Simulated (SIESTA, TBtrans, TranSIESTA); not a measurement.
# Green-function transport: 1 layer of Cu in Mo(110), on the host's in-plane sites, first of a series, part 4 of 4

How does the conductance change along a series of junctions, the first being 1 layer of Cu in Mo(110), on the host's in-plane sites? The current runs along the third cell vector; the first and last atoms are layers of the leads.

SIESTA 5.4.2, TranSIESTA 5.4.2 and TBtrans 5.4.2; LDA, numerical atomic orbitals (DZP), PseudoDojo norm-conserving files converted to PSML; Green functions with half-infinite leads (the session's first sound run).

So far, transmission at the Fermi level: step 4 (T(E) at 0 V, 14 atoms, case layers 1) 0.572; step 8 (16 atoms, case layers 3) 0.379; step 10 (16 atoms, case layers 4) 0.347; step 12 (18 atoms, case layers 5) 0.385; step 14 (18 atoms, case layers 6) 0.335.

### 16. The junction at zero bias, 14 atoms: pole = 4.0

This step: LDA, numerical atomic orbitals (DZP), PseudoDojo norm-conserving files converted to PSML; open system by non-equilibrium Green functions (TranSIESTA 5.4.2).

System of this step: 1 layer of Cu in Mo(110), on the host's in-plane sites. The cell holds 14 atoms: 13 Mo and 1 Cu. Cell: a = 3.160 Å, b = 2.737 Å, c = 30.756 Å, α = 90.0°, β = 90.0°, γ = 54.7°. Regions: left electrode layer, 4 atoms (4 Mo); scattering region, 6 atoms (5 Mo and 1 Cu); right electrode layer, 4 atoms (4 Mo). The structure's axis is c.

Changed here: layers 1; pole 4 eV. The poles that the contour encloses set how far it stays from the real axis.

The input, DEV.fdf:

```
SystemLabel DEV
NumberOfAtoms 14
NumberOfSpecies 2
%block ChemicalSpeciesLabel
  1 42 Mo
  2 29 Cu
%endblock ChemicalSpeciesLabel
LatticeConstant 1.0 Ang
%block LatticeVectors
  3.160000 0.000000 0.000000
  1.580000 2.234457 0.000000
  0.000000 0.000000 30.755542
%endblock LatticeVectors
AtomicCoordinatesFormat Ang
%block AtomicCoordinatesAndAtomicSpecies
  0.000000 0.000000 1.117229 1
  1.580000 0.000000 3.351686 1
  0.000000 0.000000 5.586144 1
  1.580000 0.000000 7.820601 1
  0.000000 0.000000 10.055058 1
  1.580000 0.000000 12.289516 1
  0.000000 0.000000 14.260542 2
  1.580000 0.000000 16.231569 1
  0.000000 0.000000 18.466026 1
  1.580000 0.000000 20.700484 1
  0.000000 0.000000 22.934941 1
  1.580000 0.000000 25.169398 1
  0.000000 0.000000 27.403856 1
  1.580000 0.000000 29.638313 1
%endblock AtomicCoordinatesAndAtomicSpecies
XC.Functional LDA
XC.Authors PW92
PAO.BasisSize DZP
PAO.EnergyShift 0.01 Ry
PAO.SplitNorm 0.15
Mesh.Cutoff 300 Ry
ElectronicTemperature 300 K
Spin non-polarized
MaxSCFIterations 200
SCF.MustConverge true
SCF.DM.Tolerance 0.002
SCF.H.Tolerance 0.03 eV
TS.SCF.DM.Tolerance 0.0001
TS.SCF.H.Tolerance 2.205e-04 Ry
SCF.Mixer.Method Pulay
SCF.Mixer.Weight 0.05
SCF.Mixer.History 10
WriteMullikenPop 1
%block kgrid.MonkhorstPack
  8 0 0 0.0
  0 10 0 0.0
  0 0 2 0.0
%endblock kgrid.MonkhorstPack
%block TS.Elecs
  Left
  Right
%endblock TS.Elecs
%block TS.Elec.Left
  HS ELEC.TSHS
  DM-init bulk
  chemical-potential Left
  semi-inf-direction -A3
  electrode-position 1
  bulk true
  Eta 0.0001 eV
  Out-of-core true
  tbt.Out-of-core false
%endblock TS.Elec.Left
%block TS.Elec.Right
  HS ELEC.TSHS
  DM-init bulk
  chemical-potential Right
  semi-inf-direction +A3
  electrode-position end -1
  bulk true
  Eta 0.0001 eV
  Out-of-core true
  tbt.Out-of-core false
%endblock TS.Elec.Right
%block TS.ChemPots
  Left
  Right
%endblock TS.ChemPots
%block TS.ChemPot.Left
  mu V/2
  contour.eq
    begin
      C-Left
      T-Left
    end
%endblock TS.ChemPot.Left
%block TS.Contour.C-Left
  part circle
  from -130.0 eV + V/2 to -10 kT + V/2
  points 40
  method g-legendre
%endblock TS.Contour.C-Left
%block TS.Contour.T-Left
  part tail
  from prev to inf
  points 10
  method g-fermi
%endblock TS.Contour.T-Left
%block TS.ChemPot.Right
  mu -V/2
  contour.eq
    begin
      C-Right
      T-Right
    end
%endblock TS.ChemPot.Right
%block TS.Contour.C-Right
  part circle
  from -130.0 eV - V/2 to -10 kT - V/2
  points 40
  method g-legendre
%endblock TS.Contour.C-Right
%block TS.Contour.T-Right
  part tail
  from prev to inf
  points 10
  method g-fermi
%endblock TS.Contour.T-Right
TS.Elecs.Neglect.Principal true
TS.Contours.Eq.Pole 4.0 eV
%block TS.Contours.nEq
  neq
%endblock TS.Contours.nEq
%block TS.Contour.nEq.neq
  part line
  from -|V|/2 - 5 kT to |V|/2 + 5 kT
  delta 0.02 eV
  method mid-rule
%endblock TS.Contour.nEq.neq
Diag.ParallelOverK true
SaveElectrostaticPotential true
DM.UseSaveDM true
SolutionMethod transiesta
TS.Voltage 0 eV
TS.SCF.dQ.Converge false
TS.Contours.nEq.Eta 0.005 eV
```

Started as:

```console
$ OMP_NUM_THREADS=1 mpirun -n 4 siesta DEV.fdf > s0.v0.scf0.out
```

The log of the run:

```text
[...]
initatomlists: Number of atoms, orbitals, and projectors:     14   266   252
siesta: k-grid: Number of k-points = 93
ts: Voltage                                         =    0.0000 Volts
Attempting to read DM, EDM from TSDE file... Failed...
Attempting to read DM from file... Failed...
InitMesh: MESH = 32 x 30 x 360 = 345600
[...]
iscf     Eharris(eV)        E_KS(eV)     FreeEng(eV)     dDmax    Ef(eV) dHmax(eV)
[...]
ts-scf:   33   -36700.864106   -36700.870602   -36700.870602  0.000305 -4.782602  0.025346
[...]
ts-scf:   35   -36700.893716   -36700.881412   -36700.881412  0.000185 -4.782602  0.008423
ts-q:    88.070    55.066     0.935    55.066     0.930  0.166E-03
ts-scf:   36   -36700.867867   -36700.874794   -36700.874794  0.000083 -4.782602  0.002692
[...]
SCF Convergence by DM+H criterion
max |DM_out - DM_in|         :     0.0000833763
max |H_out - H_in|      (eV) :     0.0026915011
     Q(TS) - Q(dev)          :     0.0001657703
SCF cycle converged after 36 iterations
Total charge                  [Q]  :    201.00017
Excess charge                [dQ]  :  1.65770E-04
siesta:         Total =  -30035.985648
siesta:         Fermi =      -4.782602
Job completed
```

Wall time 6.5 min (4 MPI ranks of Intel Xeon Platinum 8259CL at 2.50GHz (Skylake/Cascade Lake), shared host); peak memory 1.1 GiB.

The open region is not held to a fixed charge; it ends 1.7e-4 electron over neutrality, which is small. The largest force on an atom between the electrode layers and over 3 Å from them is 1.1 eV/Å, so this geometry lies well off its minimum at this level.

### 17. Transmission at zero bias, 14 atoms: pole = 4.0

This step: LDA, numerical atomic orbitals (DZP), PseudoDojo norm-conserving files converted to PSML; open system by non-equilibrium Green functions (TBtrans 5.4.2).

The input, TBT.fdf:

```
TS.Voltage 0 eV
%block TBT.k
  16 0 0 0.0
  0 18 0 0.0
  0 0 1 0.0
%endblock TBT.k
%block TBT.Contour.line
  from -1.02 eV to 1.02 eV
  delta 0.04 eV
  method mid-rule
%endblock TBT.Contour.line
TBT.T.Bulk true
TBT.DOS.Gf true
TBT.T.Eig 0
TBT.Elecs.Eta 0.0001 eV
%include DEV.fdf
```

Started as:

```console
$ OMP_NUM_THREADS=1 mpirun -n 4 tbtrans TBT.fdf > s0.v0.tbt0.out
```

The log of the run:

```text
[set-up: chosen lines alone; mixer, timer, moment and ruler lines and repeats of a warning are left out throughout]
                           *  WELCOME TO TBtrans  *
reinit: Reading from file TBT.fdf
reinit: System Label: DEV
tbt: Number of transport k-points = 146
tbt: Electronic temperature (reference)             =  300.0000 K
tbt: No applied bias
tbt:           >> Electrodes <<
tbt: >> Left
tbt:   Chemical shift                               =    0.000000 eV
tbt:   Electronic temperature                       =  300.000000 K
[...]
tbt:   Chemical shift                               =    0.000000 eV
tbt:   Electronic temperature                       =  300.000000 K
tbt:   Electrode self-energy imaginary Eta          =  0.1000E-03 eV
ts:              >> TBtrans contour <<
 Left principal cell is perfect!
 Right principal cell is perfect!
Region (6): [A]-device
  [ 5 -- 10 ]
  [ 1 -- 4 ]
  [ 5 -- 8 ]
  [ 11 -- 14 ]
  [ 8 -- 10 ]
Region (2): [TRI] device region
tbt: [memory] sum of electrode and sparse: 8.588 MB
tbt: Estimated file size of DEV.TBT.nc: 7.651 MB
[...]
Currents (ensure entire Fermi function window):
Left -> Right, V [V] / I [A]:  0.00000     V /  0.00000     A
Left -> Right, V [V] / P [W]:  0.00000     V /  0.00000     W
```

Wall time 88 s (4 MPI ranks); peak memory 0.22 GiB.

One spin. Table of transmission by energy, zero at the Fermi level:

energy (eV), transmission and a bar from the least value:
```
   -1.000      0.591 ##########
   -0.920      0.584 #########
   -0.880      0.579 ########
   -0.800      0.555 #####
   -0.720      0.532 ###
   -0.640      0.514 
   -0.600      0.512 
   -0.520      0.515 
   -0.440      0.532 ##
   -0.360      0.537 ###
   -0.320      0.554 #####
   -0.240      0.549 #####
   -0.160      0.559 ######
   -0.120      0.577 ########
   -0.040      0.578 ########
    0.000      0.572 #######
    0.040      0.568 #######
    0.120      0.557 ######
    0.160      0.567 #######
    0.240      0.587 #########
    0.320      0.609 ############
    0.360      0.610 ############
    0.440      0.623 ##############
    0.520      0.645 ################
    0.600      0.660 ##################
    0.640      0.660 ##################
    0.720      0.683 #####################
    0.800      0.712 #########################
    0.880      0.732 ###########################
    0.920      0.729 ###########################
    1.000      0.757 ##############################
```

The conductance is 0.572 G0, within 0.5 % of that of the case layers 1. Per area that is a resistance of 0.00159 Ω µm², or 0.784 fΩ m² once the contact resistance of the lead's 1.127 channels (thermal mean) is taken off.

### 18. Side by side

The series side by side:

| case | conductance (G₀) |
| --- | --- |
| layers 1 | 0.5721 |
| layers 2 | 0.3572 |
| layers 3 | 0.3713 |
| layers 4 | 0.3447 |
| layers 5 | 0.3824 |
| layers 6 | 0.3351 |
| layers 1; pole 4 eV | 0.5721 |

The runs together. The transmission by energy, zero at the Fermi level:

| energy (eV) | layers 1 | layers 2 | layers 3 | layers 5 | layers 6 | layers 1; pole 4 eV |
| --- | --- | --- | --- | --- | --- | --- |
| -1.000 | 0.591 | 0.461 | 0.394 | 0.354 | 0.338 | 0.591 |
| -0.920 | 0.584 | 0.441 | 0.410 | 0.353 | 0.344 | 0.584 |
| -0.840 | 0.565 | 0.412 | 0.413 | 0.336 | 0.355 | 0.565 |
| -0.760 | 0.540 | 0.406 | 0.397 | 0.333 | 0.337 | 0.540 |
| -0.680 | 0.528 | 0.386 | 0.375 | 0.331 | 0.324 | 0.529 |
| -0.600 | 0.512 | 0.372 | 0.378 | 0.347 | 0.319 | 0.512 |
| -0.520 | 0.515 | 0.342 | 0.361 | 0.340 | 0.309 | 0.515 |
| -0.440 | 0.532 | 0.350 | 0.363 | 0.330 | 0.309 | 0.532 |
| -0.360 | 0.537 | 0.357 | 0.351 | 0.328 | 0.296 | 0.537 |
| -0.280 | 0.548 | 0.351 | 0.348 | 0.327 | 0.303 | 0.548 |
| -0.200 | 0.553 | 0.352 | 0.359 | 0.352 | 0.308 | 0.553 |
| -0.120 | 0.577 | 0.356 | 0.378 | 0.372 | 0.336 | 0.577 |
| -0.040 | 0.578 | 0.358 | 0.374 | 0.371 | 0.333 | 0.578 |
| 0.000 | 0.572 | 0.357 | 0.379 | 0.385 | 0.335 | 0.572 |
| 0.040 | 0.568 | 0.358 | 0.360 | 0.392 | 0.336 | 0.568 |
| 0.120 | 0.557 | 0.365 | 0.363 | 0.388 | 0.348 | 0.557 |
| 0.200 | 0.585 | 0.373 | 0.368 | 0.356 | 0.372 | 0.585 |
| 0.280 | 0.594 | 0.376 | 0.357 | 0.351 | 0.368 | 0.594 |
| 0.360 | 0.610 | 0.384 | 0.359 | 0.373 | 0.370 | 0.610 |
| 0.440 | 0.623 | 0.420 | 0.378 | 0.408 | 0.400 | 0.623 |
| 0.520 | 0.645 | 0.427 | 0.408 | 0.407 | 0.423 | 0.645 |
| 0.600 | 0.660 | 0.433 | 0.428 | 0.413 | 0.428 | 0.660 |
| 0.680 | 0.665 | 0.429 | 0.410 | 0.410 | 0.417 | 0.665 |
| 0.760 | 0.698 | 0.457 | 0.417 | 0.431 | 0.429 | 0.698 |
| 0.840 | 0.730 | 0.466 | 0.443 | 0.424 | 0.432 | 0.73 |
| 0.920 | 0.729 | 0.447 | 0.444 | 0.435 | 0.448 | 0.729 |
| 1.000 | 0.757 | 0.447 | 0.443 | 0.430 | 0.451 | 0.757 |

### 19. What came out

| Quantity | Value |
| --- | --- |
| conductance, layers 1 | 0.572 G₀ |
| conductance, layers 1; pole 4 eV | 0.572 G₀ |

What this shows: The conductance goes from 0.572 to 0.335 G0 as the number of layers goes from 1 to 6, falling but for a rise from 2 to 3 and 4 to 5. In the case layers 1 the junction passes 51 % of what the lead's channels allow. The geometry stands as built, unrelaxed; at zero bias the first case bears forces up to 1.1 eV/Å on atoms away from the electrode layers. The transverse mesh and the energy step were not refined, so the conductance is not shown to be converged. TranSIESTA warns that the electrodes have fewer than the 20 k-points along the current that it recommends. The film keeps the host's in-plane lattice and layer stacking, a strained phase that need not be stable. bcc stacking is not the stable structure of Cu, so the film is a hypothetical or metastable phase. Of the session's 22 records, 6 are not shown: repeated electrode runs and relaxations, cycles of the same form as earlier ones, some side tests of settings, or summaries that rest on unsound runs.

[Logs are printed without paths, hosts, clocks, repeated set-up lines and the standing remarks that a program may print on its own settings, such as how far it seeks lower states.]

[Hosts, paths, dates, database ids (printed as entryN), source tags and the programs' standing remarks are cut or masked in the printed files.]

[The hand estimate by Mott's formula is printed only where it lies within 25 % of the full integral.]
